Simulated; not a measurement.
**PtSe2 (Sudovikovite, P-3m1) under biaxial strain in the (0001) plane, that of a and b**

Aim: how do the optical modes of PtSe2 (Sudovikovite, P-3m1) shift and split under this strain?

Method: DFT PBE+D3(BJ), scalar-relativistic, plane waves, PAW; PAW set soft_1.

The database entry behind the starting cell has ideal inner coordinates that were not refined, so it need not match the best structure at ambient conditions.

### 1. Starting point

Symmetry: P-3m1, No. 164, trigonal system. Conventional cell: a = 3.724 Å, b = 3.724 Å, c = 5.062 Å, α = 90.00°, β = 90.00°, γ = 120.00°. Nearest to Se lie 3 Pt at 2.49 Å. Nearest to Pt lie 6 Se at 2.49 Å. Farther neighbours and most contacts between anions are not listed.

### 2. A rough relaxation first

The start is far from rest, so a relaxation with loose tolerances brings it close first.

input.yaml reads:

```yaml
crystal:
  lattice:
    - [3.724, 0.0, 0.0]
    - [-1.862, 3.2250786037, 0.0]
    - [0.0, 0.0, 5.062]
  atoms:
    - { symbol: Se, position: [0.33333333, 0.66666667, 0.25] }
    - { symbol: Se, position: [0.66666667, 0.33333333, 0.75] }
    - { symbol: Pt, position: [0.0, 0.0, 0.0] }
kpoints:
  mp_grid: { grid: [6, 6, 4] }
hamiltonian:
  xc: pbe
  dispersion: d3bj
  pseudopotentials: { kind: paw, paw: { folder: soft_1 } }
scf:
  occupations: { method: gaussian, width: 0.1 }
output:
  forces: true
  stress: true
  eigenvalues: true
relax:
  adjacent_minimum: "off"
  f_tol: 0.05
  max_steps: 80
  cell: { stress_tol: 0.5 }
```

Launch:

```bash
dft run input.yaml --threads 4 --pin off --max-ram 10240MiB --backend cpu --events-out ev --progress --plain --runs-dir out
```

Numbers of over 12 decimals in the logs are rounded to 6 here.

Output:

```text
The last accepted step is kept in <dir> (removed where the run ends without a failure and the disk answers)
Engine: dft, x86_64-unknown-linux-gnu
Pseudopotentials: kind: paw
Pseudopotential: Se, paw, valence charge 16, recommended cutoff 420 eV (normal), soft_1/Se.paw
Pseudopotential: Pt, paw, valence charge 18, recommended cutoff 420 eV (normal), soft_1/Pt.paw
Functional definition: PBE
[...]
F+E_penalty+E_count = -23465.44884343 eV   max|allowed force component| = 6.771e-3 eV/Å   (the final SCF, on the basis selected at the relaxed cell)
  cell:  # Å, volume = 59.6989 Å³
    - [3.764489, 0, 0]
    - [-1.882244, 3.260143, 0]
    - [0, 0, 4.864336]
  atoms:
    - { symbol: Se, position: [0.333333, 0.666667, 0.264484] }
    - { symbol: Se, position: [0.666667, 0.333333, 0.735516] }
    - { symbol: Pt, position: [0, 0, 0] }
[key lines of the parts left out:]
SCF converged after 4 iterations
Free energy (F): -23465.448843 eV
Fermi energy:    13.236319 eV
P = ⅓ Tr σ = -0.0308 GPa (-0.308 kbar)
```

Run time: 17 s. Hardware: 4 threads of Intel Xeon at 2.50GHz (Skylake/Cascade Lake), shared host; peak memory 0.41 GiB; 32 s of CPU time.

Relaxation path:

| step | energy less that of the first step (eV) | largest force component (eV/Å) | pressure (GPa) | volume (Å³) |
| --- | --- | --- | --- | --- |
| 1 | 0.0000 | 0.6008 | 3.49 | 60.80 |
| 2 | -0.0172 | 0.5937 | -1.06 | 58.94 |
| 3 | -0.0475 | 0.0075 | -0.82 | 60.44 |
| 4 | -0.0503 | 0.0067 | -0.03 | 59.70 |
| 5* | -0.0501 | 0.0068 | -0.03 | 59.70 |

Relaxation steps marked * repeat the geometry before them on a plane-wave basis chosen anew for their cell, so energy and pressure can jump there.

Forces are held to the 12 operations that the run works with; a distortion that breaks them can't arise in this run.

| conventional cell, symmetrised | before | after | change |
| --- | --- | --- | --- |
| a (Å) | 3.724 | 3.764 | +1.1 % |
| b (Å) | 3.724 | 3.764 | +1.1 % |
| c (Å) | 5.062 | 4.864 | -3.9 % |
| volume (Å³/atom) | 20.27 | 19.90 | -1.8 % |

The atoms that moved most (Å, as changes of fractional coordinates times the final cell):

| atom | dx | dy | dz | length |
| --- | --- | --- | --- | --- |
| Se2 | 0.000 | 0.000 | -0.070 | 0.070 |
| Se1 | 0.000 | 0.000 | 0.070 | 0.070 |

The relaxed structure:

```xyz
3
Lattice="3.7645 0.0000 0.0000 -1.8822 3.2601 0.0000 0.0000 0.0000 4.8643" Properties=species:S:1:pos:R:3 pbc="T T T"
Se    0.0000    2.1734    1.2865
Se    1.8822    1.0867    3.5778
Pt    0.0000    0.0000    0.0000
```

Numbers from this step:

* pressure: -0.03082 GPa
* volume per atom: 19.90 Å³
* gap on the k-mesh: 0 eV

In this step the volume went from 20.27 to 19.90 Å³/atom.

### 3. Relaxation

Harmonic phonons are second derivatives at a point where the forces vanish, and they are wanted at zero stress, so atoms and cell are relaxed first.

input.yaml, the sections that differ from step 2:

```yaml
crystal:
  lattice:
    - [3.764488631, 0.0, 0.0]
    - [-1.8822443155, 3.2601427867, 0.0]
    - [0.0, 0.0, 4.8643362674]
  atoms:
    - { symbol: Se, position: [0.3333333333, 0.6666666667, 0.2644842172] }
    - { symbol: Se, position: [0.6666666667, 0.3333333333, 0.7355157828] }
    - { symbol: Pt, position: [0.0, 0.0, 0.0] }
kpoints:
  mp_grid: { grid: [15, 15, 10] }
output:
  forces: true
  stress: true
  eigenvalues: true
  write_density: true
  write_potential: true
  elf: true
  volumetric_format: npy
relax:
  adjacent_minimum: "off"
  f_tol: 0.005
  max_steps: 80
  cell: { stress_tol: 0.05 }
# hamiltonian, scf: as in step 2
```

Output:

```text
[...]
Crystal: 3 atoms, lattice volume = 59.699 Å³
Basis set: ecut = 420 eV, 1169 PW (Γ), exchange–correlation on 54×54×72 points (8 copies of the dense FFT grid, shifted against one another)
Bands: 30, of which v1, the nominal top of the filled ones, is band 25 counted from 1 (24 counted from 0)
Symmetry: 12 space group operations
[...]
k-points: 238 of 2250
[...]
SCF iter   1: F=—  HF=-23465.591143 eV  |F-HF|=—  |Δ(HF+E_count)|=         —  Δρ=4.86e-2  dr2=6.91e-1  ethr=3.10e-3  ⟨swp⟩=5.4  Hψ=26576  notcnv=0
[...]
SCF iter  10: F=-23465.446892 eV  HF=-23465.446892 eV  |F-HF|=9.71e-9  |Δ(HF+E_count)|=   5.72e-8  Δρ=5.28e-6  dr2=1.49e-8  ethr=2.00e-10  ⟨swp⟩=11.7  Hψ=48946  notcnv=0
SCF 1 converged in 10 iterations: F = -23465.446892 eV  dr2 = 1.49e-8
[...]
relax step   1: F+E_penalty+E_count = -23465.44689162 eV  Δ(F+E_penalty+E_count) = +0.000e0 eV  max|allowed force component| = 3.681e-3 eV/Å  Δτ_max = 0.0000 Å  P = -0.071 GPa  Ω = 59.699 Å³  (10 SCF iters, dr2 threshold 1.00e-7 eV, accepted)
Crystal: 3 atoms, lattice volume = 59.447 Å³
[...]
SCF iter   4: F=-23465.447677 eV  HF=-23465.447677 eV  |F-HF|=3.18e-8  |Δ(HF+E_count)|=   1.77e-7  Δρ=8.97e-6  dr2=4.51e-8  ethr=6.00e-10  ⟨swp⟩=9.4  Hψ=62649  notcnv=0
SCF 2 converged in 4 iterations: F = -23465.447677 eV  dr2 = 4.51e-8
relax step   2: F+E_penalty+E_count = -23465.44767662 eV  Δ(F+E_penalty+E_count) = -7.850e-4 eV  max|allowed force component| = 7.184e-3 eV/Å  Δτ_max = 0.0037 Å  P = +0.001 GPa  Ω = 59.447 Å³  energy of the carried Pulay correction = +5.685e-5 eV  (4 SCF iters, dr2 threshold 3.00e-7 eV, accepted)
Crystal: 3 atoms, lattice volume = 59.303 Å³
[...]
SCF iter   6: F=-23465.447708 eV  HF=-23465.447708 eV  |F-HF|=1.46e-11  |Δ(HF+E_count)|=  6.98e-10  Δρ=2.97e-7  dr2=3.82e-11  ethr=6.45e-12  ⟨swp⟩=7.0  Hψ=43457  notcnv=0
SCF 3 converged in 6 iterations: F = -23465.447708 eV  dr2 = 3.82e-11
relax step   3: F+E_penalty+E_count = -23465.44770780 eV  Δ(F+E_penalty+E_count) = -3.118e-5 eV  max|allowed force component| = 1.580e-2 eV/Å  Δτ_max = 0.0042 Å  P = +0.011 GPa  Ω = 59.303 Å³  energy of the carried Pulay correction = +9.268e-5 eV  (6 SCF iters, dr2 threshold 3.23e-9 eV, rejected (line search))
[...]
relax step   4: F+E_penalty+E_count = -23465.44771687 eV  Δ(F+E_penalty+E_count) = -4.025e-5 eV  max|allowed force component| = 9.261e-4 eV/Å  Δτ_max = 0.0014 Å  P = -0.009 GPa  Ω = 59.399 Å³  energy of the carried Pulay correction = +6.806e-5 eV  (6 SCF iters, accepted)
[...]
SCF iter   5: F=-23465.447648 eV  HF=-23465.447648 eV  |F-HF|=2.55e-11  |Δ(HF+E_count)|=  1.09e-10  Δρ=1.47e-7  dr2=1.71e-11  ethr=1.00e-12  ⟨swp⟩=4.0  Hψ=39607  notcnv=0
SCF 5 converged in 5 iterations: F = -23465.447648 eV  dr2 = 1.71e-11
relax step   5: F+E_penalty+E_count = -23465.44764812 eV  Δ(F+E_penalty+E_count) = +6.874e-5 eV  max|allowed force component| = 9.199e-4 eV/Å  Δτ_max = 0.0000 Å  P = -0.008 GPa  Ω = 59.399 Å³  stress off target by 2.61e-2 GPa  SCF on the basis re-selected at this cell (its energy is not comparable with the rows above)  (5 SCF iters)
[...]
SCF converged after 5 iterations
Free energy (F): -23465.447648 eV
[...]
Internal energy: -23465.443885 eV  (E = F + TS)
E sigma→0 (E₀):  -23465.445767 eV
Entropy (-TS):   -0.003763 eV (-1.254 meV/atom)
Fermi energy:    13.307574 eV
[...]
--- Forces (eV/Å), atoms counted from 1 ---
  atom   1  Se    -0.00000000     0.00000000     0.00091985
  atom   2  Se     0.00000000    -0.00000000    -0.00091985
  atom   3  Pt     0.00000000    -0.00000000     0.00000000
  max |Σ_I F_I| component: 1.05e-30 eV/Å
--- Stress (GPa, compression-positive) ---
        0.000765      -0.000000      -0.000000
       -0.000000       0.000765       0.000000
       -0.000000       0.000000      -0.026128
  P = ⅓ Tr σ = -0.0082 GPa (-0.082 kbar)
--- Band table (eV; the first three rows and the last of 238) ---
  k-point 0: bands = [... 21 lower, 10.8429, 12.3071, 12.3071, 14.0937, 14.3839, 14.3839, 16.6791, 17.4220, ... 1 higher]
  k-point 1: bands = [... 21 lower, 10.8374, 12.2202, 12.2202, 13.7821, 14.5109, 14.5109, 16.7792, 17.7284, ... 1 higher]
  k-point 2: bands = [... 21 lower, 10.8140, 12.0203, 12.0203, 13.0876, 14.8248, 14.8248, 17.0897, 18.3831, ... 1 higher]
  k-point 237: bands = [... 21 lower, 9.0317, 9.8722, 10.8385, 10.8385, 15.6509, 15.6509, 19.8978, 20.9266, ... 1 higher]
--- Relaxed structure (4 steps of the walk, 3 accepted, 1 SCFs on fresh bases) ---
[...]
cell:  # Å, volume = 59.3991 Å³
    - [3.771503, 0, -3.308610307420333e-18]
    - [-1.885752, 3.266218, 1.65430515371017e-18]
    - [-4.275266760152771e-18, 0, 4.821923]
  atoms:
    - { symbol: Se, position: [0.333333, 0.666667, 0.265521] }
    - { symbol: Se, position: [0.666667, 0.333333, 0.734479] }
    - { symbol: Pt, position: [0, 0, 0] }
```

Elapsed: 92 s, on 4 threads; peak memory 0.67 GiB.

Relaxation path:

| step | energy less that of the first step (eV) | largest force component (eV/Å) | pressure (GPa) | volume (Å³) |
| --- | --- | --- | --- | --- |
| 1 | 0.0000 | 0.0037 | -0.07 | 59.70 |
| 2 | -0.0008 | 0.0072 | 0.00 | 59.45 |
| 3 | -0.0008 | 0.0158 | 0.01 | 59.30 |
| 4 | -0.0008 | 0.0009 | -0.01 | 59.40 |
| 5* | -0.0008 | 0.0009 | -0.01 | 59.40 |

Relaxation steps marked * repeat the geometry before them on a plane-wave basis chosen anew for their cell, so energy and pressure can jump there. Relaxation step 3 was tried and not accepted.

The run keeps the 12 symmetry operations that it works with, so distortions that break them were not tested.

| conventional cell, symmetrised | before | after | change |
| --- | --- | --- | --- |
| a (Å) | 3.764 | 3.772 | +0.2 % |
| b (Å) | 3.764 | 3.772 | +0.2 % |
| c (Å) | 4.864 | 4.822 | -0.9 % |
| volume (Å³/atom) | 19.90 | 19.80 | -0.5 % |

Final coordinates:

```xyz
3
Lattice="3.7715 0.0000 0.0000 -1.8858 3.2662 0.0000 0.0000 0.0000 4.8219" Properties=species:S:1:pos:R:3 pbc="T T T"
Se    0.0000    2.1775    1.2803
Se    1.8858    1.0887    3.5416
Pt    0.0000    0.0000    0.0000
```

This step gave:

* pressure: -0.008199 GPa
* volume per atom: 19.80 Å³

ELF in the ac plane at fractional y = 0.000, with atoms of Pt within 0.2 Å of it. It is the smooth field of the valence electrons, not physical close to the nuclei.

Values, 17 rows by 14 columns, each cell a mean:
```
0.59 0.57 0.53 0.40 0.28 0.25 0.21 0.20 0.22 0.26 0.30 0.45 0.55 0.57
0.60 0.55 0.45 0.32 0.29 0.33 0.33 0.33 0.34 0.32 0.29 0.36 0.48 0.57
0.54 0.46 0.34 0.29 0.37 0.47 0.50 0.51 0.50 0.44 0.35 0.29 0.37 0.49
0.38 0.34 0.28 0.32 0.43 0.54 0.58 0.59 0.58 0.52 0.40 0.29 0.29 0.35
0.26 0.24 0.24 0.30 0.43 0.55 0.61 0.61 0.60 0.53 0.40 0.27 0.23 0.25
0.15 0.15 0.16 0.23 0.37 0.50 0.57 0.59 0.56 0.47 0.34 0.20 0.15 0.15
0.06 0.06 0.08 0.13 0.23 0.34 0.42 0.44 0.40 0.31 0.20 0.11 0.07 0.06
0.02 0.02 0.03 0.07 0.12 0.18 0.23 0.24 0.22 0.16 0.10 0.05 0.03 0.02
0.02 0.02 0.03 0.06 0.10 0.15 0.20 0.21 0.19 0.14 0.09 0.05 0.03 0.02
0.04 0.04 0.06 0.11 0.18 0.28 0.35 0.37 0.34 0.26 0.17 0.09 0.05 0.04
0.12 0.11 0.13 0.20 0.32 0.45 0.53 0.55 0.52 0.42 0.29 0.17 0.12 0.11
0.23 0.22 0.22 0.29 0.42 0.55 0.60 0.61 0.59 0.52 0.39 0.25 0.21 0.22
0.33 0.30 0.27 0.32 0.44 0.55 0.60 0.60 0.59 0.53 0.41 0.29 0.27 0.31
0.50 0.43 0.32 0.30 0.39 0.49 0.53 0.53 0.53 0.47 0.36 0.29 0.34 0.45
0.60 0.53 0.41 0.30 0.32 0.38 0.40 0.40 0.40 0.37 0.30 0.32 0.44 0.56
0.59 0.56 0.52 0.38 0.28 0.26 0.23 0.22 0.24 0.27 0.29 0.43 0.53 0.57
0.60 0.58 0.57 0.44 0.29 0.22 0.17 0.15 0.18 0.24 0.31 0.50 0.57 0.59
```
Columns run along a (3.8 Å), rows up along c (4.8 Å). Atoms in or near the plane, at fractional coordinates: Pt at (0.00, 0.00).

Valence density in the ac plane at fractional y = 0.000, with atoms of Pt within 0.2 Å of it. It is the smooth field of the valence electrons, not physical close to the nuclei.

Ten steps, logarithmic in the rise over the least value, from '0' (0 e/Å³) to '9' (11 e/Å³), each cell a mean:
```
99853211223689
88643222223578
65432222222356
43322222222233
21112222222111
00111222221110
00001122111000
00000111110000
00000111110000
00001111111000
00011222211100
11112222221111
32222222222223
55432222222345
87643222223467
99753221223689
99863211224689
```
Columns run along a (3.8 Å), rows up along c (4.8 Å). Atoms in or near the plane, at fractional coordinates: Pt at (0.00, 0.00).

Electrostatic potential energy in the ac plane at fractional y = 0.000, with atoms of Pt within 0.2 Å of it. With pseudopotentials it is smooth inside the atoms' cores, unlike the true potential.

Ten even steps from '0' (-56 eV) to '9' (17 eV), each cell a mean:
```
00168999998410
01378999998631
45789999999875
88999988999988
99999988999999
99999999999999
99999999999999
99999999999999
99999999999999
99999999999999
99999999999999
99999988999999
99999988999999
66899999999876
22589999999742
00268999998510
00158999998400
```
Columns run along a (3.8 Å; values clipped at the 3rd and 97th percentile), rows up along c (4.8 Å). Atoms in or near the plane, at fractional coordinates: Pt at (0.00, 0.00).

In this step the volume went from 19.90 to 19.80 Å³/atom.

### 4. Tight relaxation

Phonons need small forces and stress, so the relaxation is finished with tight tolerances on 15×15×10 k points.

input.yaml, the sections that differ from step 3:

```yaml
crystal:
  lattice:
    - [3.7715032217, 0.0, 0.0]
    - [-1.8857516109, 3.2662176005, 0.0]
    - [0.0, 0.0, 4.8219232048]
  atoms:
    - { symbol: Se, position: [0.3333333333, 0.6666666667, 0.2655211388] }
    - { symbol: Se, position: [0.6666666667, 0.3333333333, 0.7344788612] }
    - { symbol: Pt, position: [0.0, 0.0, 0.0] }
scf:
  occupations: { method: methfessel_paxton, width: 0.2 }
output:
  forces: true
  stress: true
  eigenvalues: true
relax:
  adjacent_minimum: "off"
  f_tol: 0.001
  max_steps: 60
  cell: { stress_tol: 0.01 }
# kpoints, hamiltonian: as in step 3
```

Output:

```text
[...]
Crystal: 3 atoms, lattice volume = 59.399 Å³
Basis set: ecut = 420 eV, 1169 PW (Γ), exchange–correlation on 54×54×72 points (8 copies of the dense FFT grid, shifted against one another)
Bands: 30, of which v1, the nominal top of the filled ones, is band 25 counted from 1 (24 counted from 0)
Symmetry: 12 space group operations
[...]
k-points: 238 of 2250
[...]
--- Relaxed structure (4 steps of the walk, 4 accepted, 1 SCFs on fresh bases) ---
[...]
cell:  # Å, volume = 59.3665 Å³
    - [3.771865, 2.8870181859512547e-11, 0]
    - [-1.885933, 3.266531, 0]
    - [0, 1.150843212708791e-19, 4.818351]
  atoms:
    - { symbol: Se, position: [0.333333, 0.666667, 0.265643] }
    - { symbol: Se, position: [0.666667, 0.333333, 0.734357] }
    - { symbol: Pt, position: [0, 0, 0] }
[key lines of the parts left out:]
SCF converged after 5 iterations
Free energy (F): -23465.445667 eV
Fermi energy:    13.318008 eV
P = ⅓ Tr σ = -0.0009 GPa (-0.009 kbar)
```

The job ended after 84 s (4 threads; peak memory 0.66 GiB; 3.6 min of CPU time).

Little changed from the start: no atom moved by 0.005 Å and no cell edge by 0.1 %.

Numbers from this step:

| Quantity | Value |
| --- | --- |
| pressure | -8.62e-4 GPa |
| volume per atom | 19.79 Å³ |

The largest force component left is 0.10 meV/Å and the pressure is -0.001 GPa, within the tolerances set. The cell now holds 19.79 Å³/atom.

### 5. Zone-centre response at rest

Phonons follow from the second derivative of the energy, found here by linear response.

The modes at rest are the reference of the series.

input.yaml, the sections that differ from step 4:

```yaml
crystal:
  lattice:
    - [3.7718652767, 0.0, 0.0]
    - [-1.8859326384, 3.2665311493, 0.0]
    - [0.0, 0.0, 4.8183505498]
  atoms:
    - { symbol: Se, position: [0.3333333333, 0.6666666667, 0.2656428091] }
    - { symbol: Se, position: [0.6666666667, 0.3333333333, 0.7343571909] }
    - { symbol: Pt, position: [0.0, 0.0, 0.0] }
output:
  eigenvalues: true
phonons:
  method: dfpt
# kpoints, hamiltonian, scf: as in step 4
# relax: removed
```

Output:

```text
[...]
Crystal: 3 atoms, lattice volume = 59.366 Å³
Basis set: ecut = 420 eV, 1169 PW (Γ), exchange–correlation on 54×54×72 points (8 copies of the dense FFT grid, shifted against one another)
Bands: 30, of which v1, the nominal top of the filled ones, is band 25 counted from 1 (24 counted from 0)
Symmetry: 12 space group operations
k-points: 608 of 2250 (irreducible under 2 space group operations, time reversal used)
[...]
SCF iter   1: F=—  HF=-23465.587782 eV  |F-HF|=—  |Δ(HF+E_count)|=         —  Δρ=4.85e-2  dr2=6.83e-1  ethr=3.10e-3  ⟨swp⟩=5.0  Hψ=66017  notcnv=0
[...]
SCF iter  13: F=-23465.445667 eV  HF=-23465.445667 eV  |F-HF|=1.46e-11  |Δ(HF+E_count)|=  1.09e-10  S|Δr|=    0.00e0  Δρ=1.32e-7  dr2=9.06e-12  ethr=1.00e-12  ⟨swp⟩=6.3  Hψ=93703  notcnv=0
SCF 1 converged in 13 iterations: F = -23465.445667 eV  dr2 = 9.06e-12
[...]
DFPT response loops at Γ: preconditioner auto → Kerker (q_TF=auto, 2.651 Å⁻¹) (partly filled bands, converged f_vac=0.021); β = 1.00, the filter's whole step (`scf.mixing.beta` (0.50) is not read by the response loops under this deck's `scf.mixing.preconditioner`; to damp them name `kerker` or `kerker_dos`, under which they read `scf.mixing.beta`, and type it under 1.00, their step now; both keys bind the ground state too); Broyden in place of MSR1
SCF converged after 13 iterations
[...]
Free energy (F): -23465.445667 eV
[...]
Internal energy: -23465.446611 eV  (E = F + TS)
E sigma→0 (E₀):  -23465.445903 eV
Entropy (-TS):   0.000944 eV (0.315 meV/atom)
Fermi energy:    13.318008 eV
[...]
--- Band table (eV; the first three rows and the last of 608) ---
  k-point 0: bands = [... 21 lower, 10.8536, 12.3168, 12.3168, 14.1074, 14.3901, 14.3901, 16.6853, 17.4327, ... 1 higher]
  k-point 1: bands = [... 21 lower, 10.8483, 12.2293, 12.2293, 13.7954, 14.5177, 14.5177, 16.7855, 17.7397, ... 1 higher]
  k-point 2: bands = [... 21 lower, 10.8249, 12.0285, 12.0285, 13.0999, 14.8330, 14.8330, 17.0969, 18.3952, ... 1 higher]
  k-point 607: bands = [... 21 lower, 10.0587, 10.2960, 10.7775, 12.1298, 14.0968, 14.4584, 17.8554, 20.3514, ... 1 higher]
--- Phonons (Γ-DFPT): 4 representative perturbations + reference, on 608 of 2250 k-points (Σ response iterations 12) ---
  k mesh reduced under 2 symmetry operations, with k and −k counted as one. Each operation leaves every solved perturbation unchanged. A smaller set is not used because it would not reduce the number of displacements times k-points to solve
  ASR residual: 4.000e-5 → 0.000e0 eV/Å²; symmetrization residual: 1.707e-5 eV/Å²
  pairwise dispersion correction: d3bj (s6 = 1.0, s8 = 0.7875, a1 = 0.4289, a2_bohr = 4.4407), with the weights of each atom's references fixed at the reference crystal's, and the forces and stress that the weights' published response gives there kept as a pressure on the atom's counted neighbours (hamiltonian.dispersion)
  ASR residual per site (eV/Å²): 4.00e-5 4.00e-5 9.11e-6
  Γ frequencies (cm⁻¹): 0.00 0.00 0.00 160.50 160.50 203.44 211.73 211.73 216.54
  non-analytic LO–TO correction: not included (Born effective charges unavailable; polar crystals: no LO–TO splitting at Γ)
```

Wall time 6.5 min (4 threads); peak memory 3.2 GiB; 16 min of CPU time.

This step gave:

```
sum-rule residual before enforcement                    : 4.00e-5 eV/Å²
point group                                             : -3m
highest optical mode at the zone centre (no LO-TO term) : 216.5 cm⁻¹
lowest optical zone-centre mode                         : 160.5 cm⁻¹
```

Patterns of degenerate modes are one choice out of their space. Modes at Γ, with each element's share of the kinetic energy:

| mode | frequency (cm⁻¹) | symmetry | Se % | Pt % |
| --- | --- | --- | --- | --- |
| 1 | 0.0 | acoustic | 45 | 55 |
| 2 | 0.0 | acoustic | 45 | 55 |
| 3 | 0.0 | acoustic | 45 | 55 |
| 4 | 160.5 | Eg | 100 | 0 |
| 5 | 160.5 | Eg | 100 | 0 |
| 6 | 203.4 | A1g | 100 | 0 |
| 7 | 211.7 | Eu | 55 | 45 |
| 8 | 211.7 | Eu | 55 | 45 |
| 9 | 216.5 | A2u | 55 | 45 |

Displacements in mode 5 (160.5 cm⁻¹), the largest set to 1:
```
Se1  1.00  0.00  0.00
Se2 -1.00  0.00  0.00
Pt3  0.00  0.00  0.00
```

Displacements in mode 8 (211.7 cm⁻¹), the largest set to 1:
```
Se1 -1.00  0.00  0.00
Se2 -1.00  0.00  0.00
Pt3  0.81  0.00  0.00
```

Before it was imposed, the acoustic sum rule was missed by 4.0e-5 eV/Å². Small misses are needed for a sound result but don't prove that mesh and cutoff are converged. The lowest optical mode is real, 160 cm⁻¹.

[end of part 1 of 2]

[Logs are printed without paths, hosts, clocks, repeated set-up lines and the standing remarks that a program may print on its own settings, such as how far it seeks lower states.]

[Hosts, paths, dates, database ids (printed as entryN), source tags and the programs' standing remarks are cut or masked in the printed files.]
